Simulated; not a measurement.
# Calculated records

```json
{"subject": "Simulated STM of Ta(100)-(2x1)-Ag, hollow site", "lattice_ang": [[6.62, 0.0, 0.0], [0.0, 3.31, 0.0], [0.0, 0.0, 25.8203]], "atoms": [["Ta", 0.0, 0.0, 0.3292], ["Ta", 0.5, 0.0, 0.3292], ["Ta", 0.25, 0.5, 0.3933], ["Ta", 0.75, 0.5, 0.3933], ["Ta", 0.0017, 0.0, 0.4544], ["Ta", 0.4983, 0.0, 0.4544], ["Ta", 0.25, 0.5, 0.5184], ["Ta", 0.75, 0.5, 0.5172], ["Ta", 0.9934, 0.0, 0.5721], ["Ta", 0.5066, 0.0, 0.5721], ["Ag", 0.25, 0.5, 0.6341]], "method": "plane-wave DFT, LDA, built-in PAW; Tersoff-Hamann images (and 1 further level or step)", "program": "unnamed code", "settings_of_one_run": "cutoff 420 eV, 10×18×1 k-mesh, Fermi-Dirac occupations, smearing width 0.05 eV, surface Ta(100)-(2x1)-Ag, hollow site, biases (-0.05, -0.4, -1.2, 0.05, 0.4, 1.2) V, heights (3, 4.5) Å", "cost": "4 runs, 6.9 min in all on 4 threads of Arm Neoverse V2, shared host (the runs of this entry)", "notes": "The program’s warnings: xc potential rough in thin density. Windows of 0.1 eV or less hold few states of the mesh, so their images are sensitive to sampling. The in-plane cell was held at the value typed in, not relaxed. Spin-orbit coupling is left out, which matters for the bands of elements this heavy.", "results": {"work_function": "4.52 eV", "filled_states_sample_bias_minus_0p05_v_setpoint_the_mean_density_at_3_a": "corrugation 1.3 Å, highest over Ag", "filled_states_sample_bias_minus_0p05_v_setpoint_the_mean_density_at_4p5_a": "corrugation 0.81 Å, highest over Ag", "filled_states_sample_bias_minus_0p4_v_setpoint_the_mean_density_at_3_a": "corrugation 1.1 Å, highest over Ag", "filled_states_sample_bias_minus_0p4_v_setpoint_the_mean_density_at_4p5_a": "corrugation 0.75 Å, highest over Ag", "filled_states_sample_bias_minus_1p2_v_setpoint_the_mean_density_at_3_a": "corrugation 0.99 Å, highest over Ag", "filled_states_sample_bias_minus_1p2_v_setpoint_the_mean_density_at_4p5_a": "corrugation 0.65 Å, highest over Ag", "empty_states_sample_bias_plus_0p05_v_setpoint_the_mean_density_at_3_a": "corrugation 1.6 Å, highest over Ag", "empty_states_sample_bias_plus_0p05_v_setpoint_the_mean_density_at_4p5_a": "corrugation 0.95 Å, highest over Ag", "empty_states_sample_bias_plus_0p4_v_setpoint_the_mean_density_at_3_a": "corrugation 1.1 Å, highest over Ag", "empty_states_sample_bias_plus_0p4_v_setpoint_the_mean_density_at_4p5_a": "corrugation 0.64 Å, highest over Ag", "empty_states_sample_bias_plus_1p2_v_setpoint_the_mean_density_at_3_a": "corrugation 0.80 Å, highest over Ag", "empty_states_sample_bias_plus_1p2_v_setpoint_the_mean_density_at_4p5_a": "corrugation 0.52 Å, highest over Ag"}}
```

[Logs are printed without paths, hosts, clocks, repeated set-up lines and the standing remarks that a program may print on its own settings, such as how far it seeks lower states.]

[Hosts, paths, dates, database ids (printed as entryN), source tags and the programs' standing remarks are cut or masked in the printed files.]
